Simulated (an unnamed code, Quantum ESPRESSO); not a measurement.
# Screening and band shifts of 1T-VO2, 1 layer, part 3 of 6

Aim: how 1T-VO2, 1 layer screens a field along its normal, and what the field does to its bands.

Quantum ESPRESSO 7.5; plane-wave DFT, LDA, GBRV ultrasoft pseudopotentials; geometry and cross-check by the unnamed code with PAW datasets.

So far. Step 3 (SCF with pw.x: no field): The run needed 15 iterations to bring the estimated error under 1e-09 Ry; the largest force on any atom, held or free, is 0.75 eV/Å. The cell keeps a moment of 1.0 μB. Step 4 (Potential by pp.x): The vacuum is flat to 0.1 meV/Å, so its level is well defined. Inside the slab the curve depends on the local part of the pseudopotentials; only the vacuum level has a meaning of its own.

### Step 5. Band structure: no field

A bands run reads the converged density and follows the path given under K_POINTS.

Input file f0.bands.in:

```
&control
  prefix = 'f0.bands'
  outdir = './out'
  pseudo_dir = './pseudo'
  calculation = 'bands'
  tefield = .true.
  dipfield = .true.
/
&system
  ibrav = 0
  nat = 3
  ntyp = 2
  ecutwfc = 40
  ecutrho = 200
  occupations = 'smearing'
  smearing = 'fd'
  degauss = 0.004
  edir = 3
  emaxpos = 0.97
  eopreg = 0.04
  eamp = 0.0
  nbnd = 18
  nspin = 2
  starting_magnetization(2) = 0.17
/
&electrons
  conv_thr = 1e-07
  mixing_beta = 0.4
  electron_maxstep = 120
  mixing_mode = 'local-TF'
/
ATOMIC_SPECIES
  O   15.9990  o_lda_v1.2.uspp.F.UPF
  V   50.9415  v_lda_v1.4.uspp.F.UPF
CELL_PARAMETERS angstrom
  2.88449999302507 -0.00000000000000 -0.00000000000000
  -1.44224999651254 2.49805027117575 -0.00000000000000
  -0.00000000000000 -0.00000000000000 19.28155417720000
ATOMIC_POSITIONS crystal
  O   0.666666666667 0.333333333333 0.448355595993
  V   0.000000000000 -0.000000000000 0.500000002581
  O   0.333333333333 0.666666666667 0.551644401427
K_POINTS crystal_b
4
  0.0000000000 0.0000000000 0.0000000000 14
  0.5000000000 0.0000000000 0.0000000000 14
  0.3333333333 0.3333333333 0.0000000000 14
  0.0000000000 0.0000000000 0.0000000000 1
```

The run is started by

```console
$ cp -r out/f0.save out/f0.bands.save
$ cp out/f0.xml out/f0.bands.xml
$ OMP_NUM_THREADS=1 mpirun -n 4 pw.x -nk 4 -in f0.bands.in > f0.bands.out
```

Output:

```text
[banner, memory and clock lines left out]
Program PWSCF v.7.5 starts

          URL

     Presently no symmetry can be used with electric field

     Atomic positions and unit cell read from directory:
     ./out/f0.bands.save/

     G-vector sticks info

     bravais-lattice index     =            0
     lattice parameter (alat)  =       5.4509  a.u.
     unit-cell volume          =     937.5844 (a.u.)^3
     number of atoms/cell      =            3
     number of atomic types    =            2
     number of electrons       =        25.00
     number of Kohn-Sham states=           18
     kinetic-energy cutoff     =      40.0000  Ry
     charge density cutoff     =     200.0000  Ry
     Exchange-correlation=  SLA  PZ   NOGX NOGC
                           (   1   1   0   0   0   0   0)

     celldm(1)=   5.450915  celldm(2)=   0.000000  celldm(3)=   0.000000
     celldm(4)=   0.000000  celldm(5)=   0.000000  celldm(6)=   0.000000

     crystal axes: (cart. coord. in units of alat)
               a(1) = (   1.000000  -0.000000  -0.000000 )
               a(2) = (  -0.500000   0.866025  -0.000000 )
               a(3) = (  -0.000000  -0.000000   6.684540 )

     reciprocal axes: (cart. coord. in units 2 pi/alat)
               b(1) = (  1.000000  0.577350  0.000000 )
               b(2) = (  0.000000  1.154701  0.000000 )
               b(3) = (  0.000000  0.000000  0.149599 )

     PseudoPot. # 1 for O  read from file:
     ./pseudo/o_lda_v1.2.uspp.F.UPF
     Pseudo is Ultrasoft + core correction, Zval =  6.0
     Generated by new atomic code, or converted to UPF format
     Using radial grid of  737 points,  5 beta functions with:
                l(1) =   0
                l(2) =   0
                l(3) =   1
                l(4) =   1
                l(5) =   2
     Q(r) pseudized with  8 coefficients,  rinner =    0.900   0.900   0.900
                                                       0.900   0.900

     PseudoPot. # 2 for V  read from file:
     ./pseudo/v_lda_v1.4.uspp.F.UPF
     Pseudo is Ultrasoft + core correction, Zval = 13.0
     Generated by new atomic code, or converted to UPF format
     Using radial grid of  853 points,  6 beta functions with:
                l(1) =   0
                l(2) =   0
                l(3) =   1
                l(4) =   1
                l(5) =   2
                l(6) =   2
     Q(r) pseudized with  8 coefficients,  rinner =    1.100   1.100   1.100
                                                       1.100   1.100

     atomic species   valence    mass     pseudopotential
     O                 6.00    15.99900     O ( 1.00)
     V                13.00    50.94150     V ( 1.00)

     Starting magnetic structure
     atomic species   magnetization
     O               0.000
     V               0.170

     No symmetry found

   Cartesian axes

     site n.     atom                  positions (alat units)
         1        O      tau(   1) = (   0.5000000   0.2886751   2.9970507  )
         2        V      tau(   2) = (   0.0000000  -0.0000000   3.3422698  )
         3        O      tau(   3) = (  -0.0000000   0.5773503   3.6874888  )

     number of k points=    43  Fermi-Dirac smearing, width (Ry)=  0.0040
                       cart. coord. in units 2pi/alat
        k(    1) = (   0.0000000   0.0000000   0.0000000), wk =   0.0232558
        k(    2) = (   0.0357143   0.0206197   0.0000000), wk =   0.0232558
        k(    3) = (   0.0714286   0.0412393   0.0000000), wk =   0.0232558
        k(    4) = (   0.1071429   0.0618590   0.0000000), wk =   0.0232558
        k(    5) = (   0.1428571   0.0824786   0.0000000), wk =   0.0232558
        k(    6) = (   0.1785714   0.1030983   0.0000000), wk =   0.0232558
        k(    7) = (   0.2142857   0.1237179   0.0000000), wk =   0.0232558
        k(    8) = (   0.2500000   0.1443376   0.0000000), wk =   0.0232558
        k(    9) = (   0.2857143   0.1649572   0.0000000), wk =   0.0232558
        k(   10) = (   0.3214286   0.1855769   0.0000000), wk =   0.0232558
        k(   11) = (   0.3571429   0.2061965   0.0000000), wk =   0.0232558
        k(   12) = (   0.3928571   0.2268162   0.0000000), wk =   0.0232558
        k(   13) = (   0.4285714   0.2474358   0.0000000), wk =   0.0232558
        k(   14) = (   0.4642857   0.2680555   0.0000000), wk =   0.0232558
        k(   15) = (   0.5000000   0.2886751   0.0000000), wk =   0.0232558
        k(   16) = (   0.4880952   0.3092948   0.0000000), wk =   0.0232558
        k(   17) = (   0.4761905   0.3299144   0.0000000), wk =   0.0232558
        k(   18) = (   0.4642857   0.3505341   0.0000000), wk =   0.0232558
        k(   19) = (   0.4523810   0.3711537   0.0000000), wk =   0.0232558
        k(   20) = (   0.4404762   0.3917734   0.0000000), wk =   0.0232558
        k(   21) = (   0.4285714   0.4123930   0.0000000), wk =   0.0232558
        k(   22) = (   0.4166667   0.4330127   0.0000000), wk =   0.0232558
        k(   23) = (   0.4047619   0.4536324   0.0000000), wk =   0.0232558
        k(   24) = (   0.3928571   0.4742520   0.0000000), wk =   0.0232558
        k(   25) = (   0.3809524   0.4948717   0.0000000), wk =   0.0232558
        k(   26) = (   0.3690476   0.5154913   0.0000000), wk =   0.0232558
        k(   27) = (   0.3571429   0.5361110   0.0000000), wk =   0.0232558
        k(   28) = (   0.3452381   0.5567306   0.0000000), wk =   0.0232558
        k(   29) = (   0.3333333   0.5773503   0.0000000), wk =   0.0232558
        k(   30) = (   0.3095238   0.5361110   0.0000000), wk =   0.0232558
        k(   31) = (   0.2857143   0.4948717   0.0000000), wk =   0.0232558
        k(   32) = (   0.2619048   0.4536324   0.0000000), wk =   0.0232558
        k(   33) = (   0.2380952   0.4123930   0.0000000), wk =   0.0232558
        k(   34) = (   0.2142857   0.3711537   0.0000000), wk =   0.0232558
        k(   35) = (   0.1904762   0.3299144   0.0000000), wk =   0.0232558
        k(   36) = (   0.1666667   0.2886751   0.0000000), wk =   0.0232558
        k(   37) = (   0.1428571   0.2474358   0.0000000), wk =   0.0232558
        k(   38) = (   0.1190476   0.2061965   0.0000000), wk =   0.0232558
        k(   39) = (   0.0952381   0.1649572   0.0000000), wk =   0.0232558
        k(   40) = (   0.0714286   0.1237179   0.0000000), wk =   0.0232558
        k(   41) = (   0.0476190   0.0824786   0.0000000), wk =   0.0232558
        k(   42) = (   0.0238095   0.0412393   0.0000000), wk =   0.0232558
        k(   43) = (   0.0000000   0.0000000   0.0000000), wk =   0.0232558

     Dense  grid:    44877 G-vectors     FFT dimensions: (  25,  25, 180)

     Smooth grid:    31803 G-vectors     FFT dimensions: (  24,  24, 150)

[...]
0.9474   4.8327

          k = 0.3214 0.1856 0.0000 (  4016 PWs)   bands (ev):

   -67.6086 -42.1330 -41.8577 -41.4891 -21.7438 -21.1464  -9.4578  -8.4732
    -8.2604  -7.6092  -6.4949  -5.5601  -2.5590  -1.9631  -1.4324   0.3600
     0.9796   5.3021

          k = 0.3571 0.2062 0.0000 (  3996 PWs)   bands (ev):

   -67.6025 -42.1774 -41.8670 -41.4790 -21.6583 -21.1274  -9.6199  -8.4871
    -8.2136  -7.4592  -6.5260  -5.7212  -2.5769  -1.9511  -1.4912   0.4790
     1.0209   5.7900

          k = 0.3929 0.2268 0.0000 (  3992 PWs)   bands (ev):

   -67.5975 -42.2143 -41.8747 -41.4705 -21.6174 -21.0778  -9.8022  -8.4238
    -8.1872  -7.3309  -6.5304  -5.8815  -2.6071  -1.9563  -1.5398   0.6067
     1.0637   6.2782

          k = 0.4286 0.2474 0.0000 (  3958 PWs)   bands (ev):

   -67.5937 -42.2419 -41.8805 -41.4642 -21.6056 -21.0196  -9.9595  -8.3189
    -8.1755  -7.2643  -6.5202  -6.0035  -2.6420  -1.9689  -1.5747   0.7181
     1.1005   6.7375

          k = 0.4643 0.2681 0.0000 (  3948 PWs)   bands (ev):

   -67.5913 -42.2590 -41.8841 -41.4602 -21.6050 -20.9756 -10.0633  -8.2189
    -8.1718  -7.2593  -6.5081  -6.0680  -2.6703  -1.9803  -1.5952   0.7935
     1.1252   7.1056

          k = 0.5000 0.2887 0.0000 (  3936 PWs)   bands (ev):

   -67.5905 -42.2648 -41.8854 -41.4589 -21.6058 -20.9595 -10.0993  -8.1760
    -8.1712  -7.2692  -6.5029  -6.0857  -2.6812  -1.9847  -1.6018   0.8201
     1.1338   7.2591

          k = 0.4881 0.3093 0.0000 (  3936 PWs)   bands (ev):

   -67.5904 -42.2639 -41.8871 -41.4587 -21.6024 -20.9615 -10.0908  -8.2794
    -8.0663  -7.2683  -6.5210  -6.0873  -2.6724  -1.9830  -1.6041   0.8200
     1.1253   7.2806

          k = 0.4762 0.3299 0.0000 (  3954 PWs)   bands (ev):

   -67.5902 -42.2612 -41.8924 -41.4583 -21.5924 -20.9673 -10.0656  -8.3824
    -7.9589  -7.2665  -6.5734  -6.0926  -2.6474  -1.9777  -1.6108   0.8194
     1.1005   7.3442

          k = 0.4643 0.3505 0.0000 (  3962 PWs)   bands (ev):

   -67.5898 -42.2567 -41.9010 -41.4576 -21.5760 -20.9767 -10.0241  -8.4814
    -7.8522  -7.2658  -6.6544  -6.1020  -2.6093  -1.9688  -1.6212   0.8183
     1.0619   7.4473

          k = 0.4524 0.3712 0.0000 (  3978 PWs)   bands (ev):

   -67.5892 -42.2505 -41.9128 -41.4568 -21.5537 -20.9897  -9.9669  -8.5751
    -7.7472  -7.2717  -6.7540  -6.1166  -2.5630  -1.9560  -1.6341   0.8164
     1.0130   7.5857

          k = 0.4405 0.3918 0.0000 (  3974 PWs)   bands (ev):

   -67.5885 -42.2426 -41.9274 -41.4557 -21.5261 -21.0059  -9.8949  -8.6624
    -7.6446  -7.2954  -6.8553  -6.1376  -2.5141  -1.9392  -1.6480   0.8133
     0.9579   7.7542

          k = 0.4286 0.4124 0.0000 (  3990 PWs)   bands (ev):

   -67.5877 -42.2331 -41.9445 -41.4544 -21.4940 -21.0248  -9.8096  -8.7425
    -7.5447  -7.3558  -6.9336  -6.1662  -2.4680  -1.9184  -1.6611   0.8086
     0.9012   7.9471

          k = 0.4167 0.4330 0.0000 (  3968 PWs)   bands (ev):

   -67.5868 -42.2220 -41.9636 -41.4531 -21.4584 -21.0462  -9.7126  -8.8144
    -7.4636  -7.4475  -6.9726  -6.2036  -2.4293  -1.8938  -1.6715   0.8022
     0.8468   8.1577

          k = 0.4048 0.4536 0.0000 (  3982 PWs)   bands (ev):

   -67.5860 -42.2096 -41.9843 -41.4517 -21.4205 -21.0694  -9.6062  -8.8776
    -7.6059  -7.3531  -6.9804  -6.2506  -2.4014  -1.8661  -1.6782   0.7941
     0.7982   8.3775

          k = 0.3929 0.4743 0.0000 (  3982 PWs)   bands (ev):

   -67.5851 -42.1959 -42.0062 -41.4503 -21.3813 -21.0940  -9.4935  -8.9318
    -7.7628  -7.2613  -6.9718  -6.3070  -2.3852  -1.8362  -1.6811   0.7582
     0.7841   8.5946

          k = 0.3810 0.4949 0.0000 (  3980 PWs)   bands (ev):

   -67.5843 -42.1811 -42.0286 -41.4491 -21.3423 -21.1192  -9.3786  -8.9768
    -7.9195  -7.1720  -6.9563  -6.3723  -2.3799  -1.8054  -1.6814   0.7288
     0.7726   8.7925

          k = 0.3690 0.5155 0.0000 (  3980 PWs)   bands (ev):

   -67.5836 -42.1652 -42.0509 -41.4480 -21.3048 -21.1447  -9.2678  -9.0126
    -8.0642  -7.0860  -6.9393  -6.4442  -2.3823  -1.7752  -1.6817   0.7106
     0.7599   8.9645

          k = 0.3571 0.5361 0.0000 (  3990 PWs)   bands (ev):

   -67.5831 -42.1484 -42.0728 -41.4471 -21.2702 -21.1696  -9.1704  -9.0397
    -8.1846  -7.0057  -6.9243  -6.5179  -2.3888  -1.7474  -1.6844   0.7037
     0.7463   9.1189

          k = 0.3452 0.5567 0.0000 (  4014 PWs)   bands (ev):

   -67.5827 -42.1309 -42.0936 -41.4465 -21.2401 -21.1935  -9.1001  -9.0586
    -8.2657  -6.9395  -6.9139  -6.5824  -2.3953  -1.7234  -1.6916   0.7068
     0.7323   9.2542

          k = 0.3333 0.5774 0.0000 (  4014 PWs)   bands (ev):

   -67.5826 -42.1129 -42.1129 -41.4463 -21.2156 -21.2156  -9.0700  -9.0700
    -8.2939  -6.9103  -6.9103  -6.6116  -2.3981  -1.7045  -1.7045   0.7180
     0.7180   9.3250

          k = 0.3095 0.5361 0.0000 (  4000 PWs)   bands (ev):

   -67.5832 -42.1449 -42.0756 -41.4473 -21.2527 -21.1891  -9.1155  -9.0757
    -8.2087  -7.0046  -6.9291  -6.5085  -2.3824  -1.7470  -1.6857   0.6892
     0.7530   8.9639

          k = 0.2857 0.4949 0.0000 (  4002 PWs)   bands (ev):

   -67.5850 -42.1657 -42.0377 -41.4503 -21.2770 -21.1992  -9.1891  -9.0695
    -8.0563  -7.1511  -6.9873  -6.3174  -2.3320  -1.7995  -1.6948   0.6600
     0.7826   8.2822

          k = 0.2619 0.4536 0.0000 (  3996 PWs)   bands (ev):

   -67.5884 -42.1732 -42.0004 -41.4557 -21.2857 -21.2511  -9.2077  -9.0673
    -7.9362  -7.2574  -7.0814  -6.1038  -2.2619  -1.8309  -1.7317   0.6307
     0.7820   7.5679

          k = 0.2381 0.4124 0.0000 (  3997 PWs)   bands (ev):

   -67.5931 -42.1662 -41.9646 -41.4635 -21.3457 -21.2776  -9.1471  -9.0833
    -7.8915  -7.2889  -7.1973  -5.8853  -2.2151  -1.7952  -1.7940   0.6045
     0.7366   6.8859

          k = 0.2143 0.3712 0.0000 (  4017 PWs)   bands (ev):

   -67.5992 -42.1449 -41.9311 -41.4736 -21.4790 -21.2528  -9.1203  -9.0103
    -7.9360  -7.3143  -7.2329  -5.6773  -2.2126  -1.8782  -1.6839   0.5896
     0.6482   6.1785

          k = 0.1905 0.3299 0.0000 (  4025 PWs)   bands (ev):

   -67.6065 -42.1106 -41.9005 -41.4856 -21.6434 -21.2130  -9.1669  -8.8219
    -8.0579  -7.4065  -7.0956  -5.4997  -2.2318  -1.9807  -1.5451   0.5366
     0.5972   5.5243

          k = 0.1667 0.2887 0.0000 (  4005 PWs)   bands (ev):

   -67.6144 -42.0656 -41.8734 -41.4989 -21.8282 -21.1612  -9.2054  -8.6397
    -8.2291  -7.4265  -6.8945  -5.3753  -2.2622  -2.0986  -1.4186   0.4355
     0.6359   4.9299

          k = 0.1429 0.2474 0.0000 (  4007 PWs)   bands (ev):

   -67.6228 -42.0135 -41.8499 -41.5127 -22.0214 -21.1017  -9.2207  -8.5498
    -8.4227  -7.2975  -6.6500  -5.3247  -2.3096  -2.2302  -1.3204   0.3829
     0.7053   4.3982

          k = 0.1190 0.2062 0.0000 (  4027 PWs)   bands (ev):

   -67.6310 -41.9582 -41.8302 -41.5264 -22.2104 -21.0394  -9.2040  -8.6213
    -8.5755  -7.0006  -6.3821  -5.3570  -2.3824  -2.3733  -1.2506   0.4068
     0.7941   3.9304

          k = 0.0952 0.1650 0.0000 (  4041 PWs)   bands (ev):

   -67.6385 -41.9045 -41.8143 -41.5389 -22.3835 -20.9794  -9.1548  -8.8056
    -8.6636  -6.6046  -6.1131  -5.4616  -2.5227  -2.4849  -1.2026   0.5122
     0.8854   3.5283

          k = 0.0714 0.1237 0.0000 (  4067 PWs)   bands (ev):

   -67.6450 -41.8567 -41.8022 -41.5496 -22.5301 -20.9267  -9.0809  -8.9653
    -8.7598  -6.1827  -5.8787  -5.5967  -2.6682  -2.6129  -1.1703   0.6775
     0.9637   3.1970

          k = 0.0476 0.0825 0.0000 (  4073 PWs)   bands (ev):

   -67.6499 -41.8192 -41.7937 -41.5578 -22.6415 -20.8858  -9.0884  -8.9989
    -8.8392  -5.8404  -5.7979  -5.5843  -2.7945  -2.7513  -1.1500   0.8599
     1.0195   2.9467

          k = 0.0238 0.0412 0.0000 (  4079 PWs)   bands (ev):

   -67.6530 -41.7952 -41.7886 -41.5629 -22.7111 -20.8598  -9.1659  -8.9332
    -8.8902  -5.9426  -5.5178  -5.4615  -2.8828  -2.8675  -1.1391   1.0046
     1.0507   2.7902

          k = 0.0000 0.0000 0.0000 (  4069 PWs)   bands (ev):

   -67.6540 -41.7869 -41.7869 -41.5647 -22.7347 -20.8509  -9.1924  -8.9077
    -8.9077  -5.9861  -5.4129  -5.4129  -2.9148  -2.9148  -1.1358   1.0603
     1.0603   2.7369

     XML data file, pseudopotentials, collected wavefunctions

[key lines of the parts left out:]
Dipole field          0.0000 Ry au,
```

Band numbers count within the set of bands kept for display. Electronic bands along the path, in eV, zero at the Fermi level; # counts the bands kept:

| point | up #6 | up #7 | up #8 | up #9 | down #6 | down #7 | down #8 | down #9 |
| --- | --- | --- | --- | --- | --- | --- | --- | --- |
| Γ | -2.33 | -0.71 | -0.71 | 1.12 | -2.31 | 0.19 | 0.19 | 1.96 |
| halfway | -2.31 | -0.22 | 0.24 | 0.95 | -2.27 | 0.53 | 1.03 | 1.79 |
| M | -3.04 | -0.38 | 0.23 | 0.62 | -2.99 | 0.42 | 1.12 | 1.50 |
| halfway | -3.18 | -0.23 | 0.39 | 0.65 | -3.10 | 0.67 | 1.21 | 1.43 |
| K | -3.58 | -0.30 | 0.67 | 0.67 | -3.51 | 0.70 | 1.40 | 1.40 |
| halfway | -2.32 | 0.00 | 0.34 | 0.81 | -2.27 | 0.84 | 1.00 | 1.68 |
| Γ | -2.33 | -0.71 | -0.71 | 1.12 | -2.31 | 0.19 | 0.19 | 1.96 |

### Step 6. SCF with pw.x: field 0.1 V/Å

eamp is the field in Hartree atomic units (1 a.u. = 51.42 V/Å). With dipfield on, it is the field in the vacuum beside an isolated sheet. The run starts from the density of the one before.

Input file f1.in:

```
&control
  prefix = 'f1'
  outdir = './out'
  pseudo_dir = './pseudo'
  calculation = 'scf'
  tprnfor = .true.
  tefield = .true.
  dipfield = .true.
/
&system
  ibrav = 0
  nat = 3
  ntyp = 2
  ecutwfc = 40
  ecutrho = 200
  occupations = 'smearing'
  smearing = 'fd'
  degauss = 0.004
  edir = 3
  emaxpos = 0.97
  eopreg = 0.04
  eamp = 0.00194469
  nspin = 2
  starting_magnetization(2) = 0.17
/
&electrons
  conv_thr = 1e-09
  mixing_beta = 0.4
  electron_maxstep = 120
  mixing_mode = 'plain'
  startingpot = 'file'
/
ATOMIC_SPECIES
  O   15.9990  o_lda_v1.2.uspp.F.UPF
  V   50.9415  v_lda_v1.4.uspp.F.UPF
CELL_PARAMETERS angstrom
  2.88449999302507 -0.00000000000000 -0.00000000000000
  -1.44224999651254 2.49805027117575 -0.00000000000000
  -0.00000000000000 -0.00000000000000 19.28155417720000
ATOMIC_POSITIONS crystal
  O   0.666666666667 0.333333333333 0.448355595993
  V   0.000000000000 -0.000000000000 0.500000002581
  O   0.333333333333 0.666666666667 0.551644401427
K_POINTS automatic
  12 12 1 0 0 0
```

The run is started by

```console
$ cp -r out/f0.save out/f1.save
$ OMP_NUM_THREADS=1 mpirun -n 4 pw.x -nk 4 -in f1.in > f1.out
```

Output:

```text
[banner, memory and clock lines left out]
Program PWSCF v.7.5 starts
[...]
number of electrons       =        25.00
     number of Kohn-Sham states=           17
     kinetic-energy cutoff     =      40.0000  Ry
     charge density cutoff     =     200.0000  Ry
[...]
number of k points=    74  Fermi-Dirac smearing, width (Ry)=  0.0040
[...]
Dense  grid:    44877 G-vectors     FFT dimensions: (  25,  25, 180)
[...]
The initial density is read from file :
[...]
negative rho (up, down):  6.221E-04 1.681E-03
[...]
Starting wfcs are   18 randomized atomic wfcs
[...]
negative rho (up, down):  6.221E-04 1.681E-03
[...]
estimated scf accuracy    <       0.00192906 Ry
     total magnetization       =     1.00 Bohr mag/cell
     absolute magnetization    =     1.05 Bohr mag/cell
[...]
negative rho (up, down):  6.219E-04 1.681E-03
[...]
estimated scf accuracy    <       0.01134161 Ry
     total magnetization       =     1.00 Bohr mag/cell
     absolute magnetization    =     1.05 Bohr mag/cell
[...]
negative rho (up, down):  6.225E-04 1.682E-03
[...]
estimated scf accuracy    <       0.00000530 Ry
     total magnetization       =     1.00 Bohr mag/cell
     absolute magnetization    =     1.05 Bohr mag/cell
[...]
negative rho (up, down):  6.221E-04 1.681E-03
[...]
estimated scf accuracy    <       0.00000807 Ry
     total magnetization       =     1.00 Bohr mag/cell
     absolute magnetization    =     1.05 Bohr mag/cell
[...]
negative rho (up, down):  6.221E-04 1.681E-03
[...]
estimated scf accuracy    <       0.00000064 Ry
     total magnetization       =     1.00 Bohr mag/cell
     absolute magnetization    =     1.05 Bohr mag/cell
[...]
negative rho (up, down):  6.221E-04 1.681E-03
[...]
estimated scf accuracy    <       0.00000004 Ry
     total magnetization       =     1.00 Bohr mag/cell
     absolute magnetization    =     1.05 Bohr mag/cell
[...]
negative rho (up, down):  6.220E-04 1.681E-03
[...]
estimated scf accuracy    <          2.6E-09 Ry
     total magnetization       =     1.00 Bohr mag/cell
     absolute magnetization    =     1.05 Bohr mag/cell
[...]
negative rho (up, down):  6.221E-04 1.681E-03
[...]
Computed dipole along edir(3) :
        Dipole                0.0232 Ry au,          0.0589 Debye
        Dipole field          0.0003 Ry au,
        E field amplitude [Ha a.u.]:  1.9447E-03
        Potential amp.        0.1143 Ry
        Total length         34.9794 bohr
[...]
the Fermi energy is    -3.0847 ev
!    total energy              =    -209.84725640 Ry
     estimated scf accuracy    <          1.4E-10 Ry
     smearing contrib. (-TS)   =      -0.00125899 Ry
     internal energy E=F+TS    =    -209.84599741 Ry
[...]
one-electron contribution =   -1416.93181468 Ry
     hartree contribution      =     707.84682629 Ry
     xc contribution           =     -33.59538257 Ry
     ewald contribution        =     532.83445653 Ry
     electric field correction =      -0.00008299 Ry
     total magnetization       =     1.00 Bohr mag/cell
     absolute magnetization    =     1.05 Bohr mag/cell
     convergence has been achieved in   8 iterations
     negative rho (up, down):  6.221E-04 1.681E-03
[...]
Total force =     0.041069     Total SCF correction =     0.000066
[...]
```

Numbers from this step:

* free energy: -2855.1174 eV
* energy at zero smearing: -2855.1088 eV
* Fermi energy: -3.085 eV
* dipole along the normal: 0.01226 e·Å

The dipole goes from 0.0000 to 0.0123 e Å, 0.1226 e Å per V/Å.

(Part 3 of 6 ends here.)

[Logs are printed without paths, hosts, clocks, repeated set-up lines and the standing remarks that a program may print on its own settings, such as how far it seeks lower states.]

[Hosts, paths, dates, database ids (printed as entryN), source tags and the programs' standing remarks are cut or masked in the printed files.]

[Maps of the electrostatic potential energy from the unnamed code leave out the sawtooth potential of an applied field or a dipole correction, so their vacuum need not be flat; planar profiles and work functions include it.]
